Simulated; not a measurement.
# Ga chain started as a dimerised line: one chain at several levels of theory, part 3 of 4

How many channels does the Ga chain started as a dimerised line carry, and how sure is the answer?

DFT PBE, plane waves, PAW; relaxation of a chain's period (the session's first sound run).

So far, conductance of the lead as this run defines it (G₀): step 3 (the wire at its relaxed period, level PBE, cutoff 420 eV) 2.00; step 5 (r2SCAN, another cell, cutoff 500 eV) 2.00.

## Step 7: Bands of the perfect wire, level LDA, cutoff 420 eV

This step: DFT LDA, plane waves, PAW; channels and complex bands of a perfect chain.

The channels are counted again under LDA, at the period that it gave.

input.yaml reads:

```yaml
crystal:
  lattice:
    - [7.5, 0.0, 0.0]
    - [0.0, 7.5, 0.0]
    - [0.0, 0.0, 4.4709770799]
  atoms:
    - { symbol: Ga, position: [0.5, 0.5, 0.974987763] }
    - { symbol: Ga, position: [0.5, 0.5, 0.475012237] }
kpoints:
  mp_grid: { grid: [1, 1, 18] }
  band_path: { path: ["Γ", Z], npoints: 60 }
scf:
  occupations: { method: fermi_dirac, width: 0.05 }
hamiltonian:
  xc: lda
output:
  transmission:
    e_range: [-2, 2]
    de: 0.035
    kmesh: [1, 1]
    reduced_basis: true
    leads: [[0, 0]]
  dos: { projected: true, e_range: [-6, 4] }
```

Run with:

```sh
$ dft run input.yaml --threads 4 --pin off --max-ram 8192MiB --backend cpu --events-out ev --progress --plain --runs-dir out
```

Numbers of over 12 decimals in the logs are rounded to 6 here.

The log of the run:

```text
[...]
Crystal: 2 atoms, lattice volume = 251.492 Å³
Basis set: ecut = 420 eV, 4959 PW (Γ)
Bands: 17, of which v1, the nominal top of the filled ones, is band 13 counted from 1 (12 counted from 0)
Symmetry: 16 space group operations
[...]
k-points: 10 of 18
[...]
k-point 9: bands = [... 9 lower, -17.5874, -8.6198, -8.6192, -0.8312, -0.8312, -0.8307, -0.8307, 2.6050]
--- Transmission ---
  basis      : 497 plane waves across, 6 finite elements along
  points     : 1, standing for a mesh of 1 x 1
[...]
crystal 0  : Ga2, at the sites [0, 0], period 4.4710 Å: whole cells are its period
[...]
filled         : 6.0 meV over the level at which it is neutral
    channels       : 2.000000e0 a spin
[...]
[key lines of the parts left out:]
SCF converged after 7 iterations
Free energy (F): -7410.665635 eV
Fermi energy:    -2.355436 eV
```

It took 15 s on 4 threads of Arm Neoverse V2, shared host; peak memory 0.62 GiB.

At the computed energy nearest the Fermi level there are 2 channels a spin, and the thermal average gives 2.00 G₀.

## Step 8: The relaxed wire

This step: DFT PBEsol, plane waves, PAW; relaxation of a chain's period.

The relaxation is repeated under another functional. PBEsol weakens PBE's gradient terms and usually lands between LDA and PBE.

input.yaml reads:

```yaml
crystal:
  lattice:
    - [7.5, 0.0, 0.0]
    - [0.0, 7.5, 0.0]
    - [0.0, 0.0, 4.636]
  atoms:
    - { symbol: Ga, position: [0.5, 0.5, 0.0], spin: 0.5 }
    - { symbol: Ga, position: [0.5, 0.5, 0.45], spin: 0.5 }
magnetization:
  spin_polarized: true
kpoints:
  mp_grid: { grid: [1, 1, 18] }
scf:
  occupations: { method: fermi_dirac, width: 0.05 }
hamiltonian:
  xc: pbesol
relax:
  cell: { fix: [a, b, alpha, beta, gamma] }
  max_steps: 60
```

The log of the run:

```text
[...]
Crystal: 2 atoms, lattice volume = 260.775 Å³
Basis set: ecut = 420 eV, 5111 PW (Γ), exchange–correlation on 108×108×64 points (8 copies of the dense FFT grid, shifted against one another)
Bands: 18, of which v1, the nominal top of the filled ones, is band 13 counted from 1 (12 counted from 0)
Symmetry: 16 space group operations
[...]
0.000000       0.186308       0.000000
        0.000000       0.000000       0.000231
  P = ⅓ Tr σ = 0.1243 GPa (1.243 kbar)
--- Relaxed structure (4 steps of the walk, 4 accepted, 1 SCFs on fresh bases) ---
[...]
cell:  # Å, volume = 254.3357 Å³
    - [7.5, 0.0, 0.0]
    - [0.0, 7.5, 0.0]
    - [0.0, 0.0, 4.521523]
  atoms:
    - { symbol: Ga, position: [0.5, 0.5, -0.024990] }
    - { symbol: Ga, position: [0.5, 0.5, 0.474990] }
[key lines of the parts left out:]
SCF converged after 5 iterations
Magnetization: -0.0000 μB (13.0000 up, 13.0000 down)
Free energy (F): -7483.292275 eV
Fermi energy:    -2.170859 eV
```

Elapsed: 7.2 s, on 4 threads; peak memory 0.54 GiB; 27 s of CPU time.

Step by step:

| step | energy less that of the first step (eV) | largest force component (eV/Å) | pressure (GPa) | volume (Å³) |
| --- | --- | --- | --- | --- |
| 1 | 0.0000 | 4.7831 | 0.56 | 260.78 |
| 2 | -0.5497 | 0.0084 | 0.22 | 253.30 |
| 3 | -0.5504 | 0.0938 | 0.13 | 254.26 |
| 4 | -0.5506 | 0.0021 | 0.12 | 254.34 |
| 5* | -0.5504 | 0.0021 | 0.12 | 254.34 |

Relaxation steps marked * repeat the geometry before them on a plane-wave basis chosen anew for their cell, so energy and pressure can jump there.

The run keeps the 16 symmetry operations that it works with, so distortions that break them were not tested.

```
cell as run  before  after  change
      c (Å)   4.636  4.522  -2.5 %
```

The atoms that moved most (Å, along periodic axes as changes of fractional coordinates times the final cell, across vacuum about the mean position):

```
atom     dx     dy      dz  length
 Ga1  0.000  0.000  -0.113   0.113
 Ga2  0.000  0.000   0.113   0.113
```

Final coordinates:

```cif
data_structure
_symmetry_space_group_name_H-M 'P 1'
_symmetry_Int_Tables_number 1
_cell_length_a 7.5000
_cell_length_b 7.5000
_cell_length_c 4.5215
_cell_angle_alpha 90.000
_cell_angle_beta 90.000
_cell_angle_gamma 90.000
_cell_volume 254.34
loop_
_atom_site_label
_atom_site_type_symbol
_atom_site_fract_x
_atom_site_fract_y
_atom_site_fract_z
_atom_site_occupancy
Ga1 Ga 0.50000 0.50000 0.97501 1
Ga2 Ga 0.50000 0.50000 0.47499 1
```

The cell's length comes to 4.522 Å, -1.2 % against the first run, with no moment. The two atoms stand evenly on a line, so the true period is half of it.

## Step 9: Bands of the perfect wire, level PBEsol, cutoff 420 eV

This step: DFT PBEsol, plane waves, PAW; channels and complex bands of a perfect chain.

The channels are counted again under PBEsol, at the period that it gave.

input.yaml reads:

```yaml
crystal:
  lattice:
    - [7.5, 0.0, 0.0]
    - [0.0, 7.5, 0.0]
    - [0.0, 0.0, 4.5215232402]
  atoms:
    - { symbol: Ga, position: [0.5, 0.5, 0.975010054] }
    - { symbol: Ga, position: [0.5, 0.5, 0.474989946] }
kpoints:
  mp_grid: { grid: [1, 1, 18] }
  band_path: { path: ["Γ", Z], npoints: 60 }
scf:
  occupations: { method: fermi_dirac, width: 0.05 }
hamiltonian:
  xc: pbesol
output:
  transmission:
    e_range: [-2, 2]
    de: 0.035
    kmesh: [1, 1]
    reduced_basis: true
    leads: [[0, 0]]
  dos: { projected: true, e_range: [-6, 4] }
```

The log of the run:

```text
[...]
Crystal: 2 atoms, lattice volume = 254.336 Å³
Basis set: ecut = 420 eV, 5023 PW (Γ)
Bands: 17, of which v1, the nominal top of the filled ones, is band 13 counted from 1 (12 counted from 0)
Symmetry: 16 space group operations
[...]
k-points: 10 of 18
[...]
k-point 9: bands = [... 9 lower, -17.3307, -8.3933, -8.3927, -0.6826, -0.6826, -0.6822, -0.6822, 2.6852]
--- Transmission ---
  basis      : 497 plane waves across, 6 finite elements along
  points     : 1, standing for a mesh of 1 x 1
[...]
crystal 0  : Ga2, at the sites [0, 0], period 4.5215 Å: whole cells are its period
[...]
filled         : 5.9 meV over the level at which it is neutral
    channels       : 2.000000e0 a spin
[...]
[key lines of the parts left out:]
SCF converged after 6 iterations
Free energy (F): -7483.292275 eV
Fermi energy:    -2.171179 eV
```

The job ended after 16 s (4 threads; peak memory 0.6 GiB; 56 s of CPU time).

The open channels of the lead, one spin by energy, zero at the Fermi level:

energy (eV), open channels of the lead, one spin and a bar:
```
   -2.000       1.00 ##########
   -1.895       1.00 ##########
   -1.790       1.00 ##########
   -1.685       1.00 ##########
   -1.615       1.00 ##########
   -1.510       1.00 ##########
   -1.405       0.00 
   -1.300       0.00 
   -1.195       0.00 
   -1.090       0.00 
   -0.985       0.00 
   -0.915       0.00 
   -0.810       0.00 
   -0.705       0.00 
   -0.600       0.00 
   -0.495       2.00 ####################
   -0.390       2.00 ####################
   -0.285       2.00 ####################
   -0.215       2.00 ####################
   -0.110       2.00 ####################
   -0.005       2.00 ####################
    0.100       2.00 ####################
    0.205       2.00 ####################
    0.310       2.00 ####################
    0.415       2.00 ####################
    0.485       3.00 ##############################
    0.590       3.00 ##############################
    0.695       3.00 ##############################
    0.800       3.00 ##############################
    0.905       3.00 ##############################
    1.010       3.00 ##############################
    1.115       3.00 ##############################
    1.185       3.00 ##############################
    1.290       3.00 ##############################
    1.395       3.00 ##############################
    1.500       3.00 ##############################
    1.605       3.00 ##############################
    1.710       3.00 ##############################
    1.815       3.00 ##############################
    1.885       3.00 ##############################
```

At the computed energy nearest the Fermi level there are 2 channels a spin, and the thermal average gives 2.00 G₀.

## Step 10: Side by side

Times are for 4 threads of Arm Neoverse V2, shared host. Results by setting:

| no. | level | conductance of the lead as this run defines it (G₀) | time | memory (GiB) |
| --- | --- | --- | --- | --- |
| 1 | PBE | 2.001 | 15 s | 0.6 |
| 2 | r2SCAN | 2.000 | 17 s | 0.92 |
| 3 | LDA | 2.000 | 15 s | 0.62 |
| 4 | PBEsol | 2.000 | 16 s | 0.6 |

## Step 11: Relaxing the period, cutoff 1088.46 eV

This step: DFT PBE, plane waves, norm-conserving; relaxation of a chain's period.

The same functional on other atomic datasets tests how far the result hangs on the treatment of the cores. Against the first PBE run of this kind, the cutoff is 1088.46 eV against 420.

input.yaml reads:

```yaml
crystal:
  lattice:
    - [7.5, 0.0, 0.0]
    - [0.0, 7.5, 0.0]
    - [0.0, 0.0, 4.636]
  atoms:
    - { symbol: Ga, position: [0.5, 0.5, 0.0], spin: 0.5 }
    - { symbol: Ga, position: [0.5, 0.5, 0.45], spin: 0.5 }
magnetization:
  spin_polarized: true
kpoints:
  mp_grid: { grid: [1, 1, 18] }
scf:
  occupations: { method: fermi_dirac, width: 0.05 }
hamiltonian:
  xc: pbe
  pseudopotentials: { kind: nc, accuracy: standard }
relax:
  cell: { fix: [a, b, alpha, beta, gamma] }
  max_steps: 60
```

The log of the run:

```text
[...]
Crystal: 2 atoms, lattice volume = 260.775 Å³
Basis set: ecut = 1088.45545 eV, 21289 PW (Γ), exchange–correlation on 162×162×100 points (8 copies of the dense FFT grid, shifted against one another)
Bands: 18, of which v1, the nominal top of the filled ones, is band 13 counted from 1 (12 counted from 0)
Symmetry: 16 space group operations
[...]
0.000000       0.197338      -0.000000
       -0.000000      -0.000000       0.034913
  P = ⅓ Tr σ = 0.1432 GPa (1.432 kbar)
--- Relaxed structure (4 steps of the walk, 4 accepted, 1 SCFs on fresh bases) ---
[...]
cell:  # Å, volume = 257.9843 Å³
    - [7.5, 0.0, 0.0]
    - [0.0, 7.5, 0.0]
    - [0.0, 0.0, 4.586388]
  atoms:
    - { symbol: Ga, position: [0.5, 0.5, -0.024980] }
    - { symbol: Ga, position: [0.5, 0.5, 0.474980] }
[key lines of the parts left out:]
SCF converged after 5 iterations
Magnetization: -0.0000 μB (13.0000 up, 13.0000 down)
Free energy (F): -4159.152536 eV
Fermi energy:    -1.921519 eV
```

The job ended after 27 s (4 threads; peak memory 1.2 GiB; 1.7 min of CPU time).

The cell's length comes to 4.586 Å, +0.2 % against the first run, with no moment. The two atoms stand evenly on a line, so the true period is half of it.

## Step 12: Relaxation of atoms and period

This step: DFT PBE, plane waves, PAW; relaxation of a chain's period.

No moment formed, so a run without spin should agree; this checks it and saves time.

input.yaml, the sections that differ from step 11:

```yaml
crystal:
  lattice:
    - [7.5, 0.0, 0.0]
    - [0.0, 7.5, 0.0]
    - [0.0, 0.0, 4.636]
  atoms:
    - { symbol: Ga, position: [0.5, 0.5, 0.0] }
    - { symbol: Ga, position: [0.5, 0.5, 0.45] }
hamiltonian:
  xc: pbe
# kpoints, scf, relax: as in step 11
# magnetization: removed
```

The log of the run:

```text
[...]
Crystal: 2 atoms, lattice volume = 260.775 Å³
Basis set: ecut = 420 eV, 5111 PW (Γ), exchange–correlation on 108×108×64 points (8 copies of the dense FFT grid, shifted against one another)
Bands: 17, of which v1, the nominal top of the filled ones, is band 13 counted from 1 (12 counted from 0)
Symmetry: 16 space group operations
[...]
k-points: 10 of 18
[...]
0.197396       0.000000       0.000000
        0.000000       0.197396       0.000000
        0.000000       0.000000       0.018055
  P = ⅓ Tr σ = 0.1376 GPa (1.376 kbar)
--- Relaxed structure (4 steps of the walk, 4 accepted, 1 SCFs on fresh bases) ---
[...]
cell:  # Å, volume = 257.5164 Å³
    - [7.5, 0.0, 0.0]
    - [0.0, 7.5, 0.0]
    - [0.0, 0.0, 4.578070]
  atoms:
    - { symbol: Ga, position: [0.5, 0.5, -0.024980] }
    - { symbol: Ga, position: [0.5, 0.5, 0.474980] }
[key lines of the parts left out:]
SCF converged after 6 iterations
Free energy (F): -7563.339877 eV
Fermi energy:    -2.090800 eV
```

It took 3.2 s on 4 threads; peak memory 0.49 GiB; 11 s of CPU time.

The cell's length comes to 4.578 Å, +0.0 % against the first run, with spin left out. The two atoms stand evenly on a line, so the true period is half of it.

## Step 13: The series together

Times are for 4 threads of Arm Neoverse V2, shared host. Results by setting:

```
no.          level  cell length along the wire (Å)   time  memory (GiB)
  1            PBE                           4.578  7.6 s          0.53
  2         r2SCAN                           4.513   29 s           1.1
  3            LDA                           4.471  6.8 s          0.49
  4         PBEsol                           4.522  7.2 s          0.54
  5  PBE, NC files                           4.586   27 s           1.2
  6   PBE, no spin                           4.578  3.2 s          0.49
```

(Continued in part 4 of 4.)

[Logs are printed without paths, hosts, clocks, repeated set-up lines and the standing remarks that a program may print on its own settings, such as how far it seeks lower states.]

[Hosts, paths, dates, database ids (printed as entryN), source tags and the programs' standing remarks are cut or masked in the printed files.]
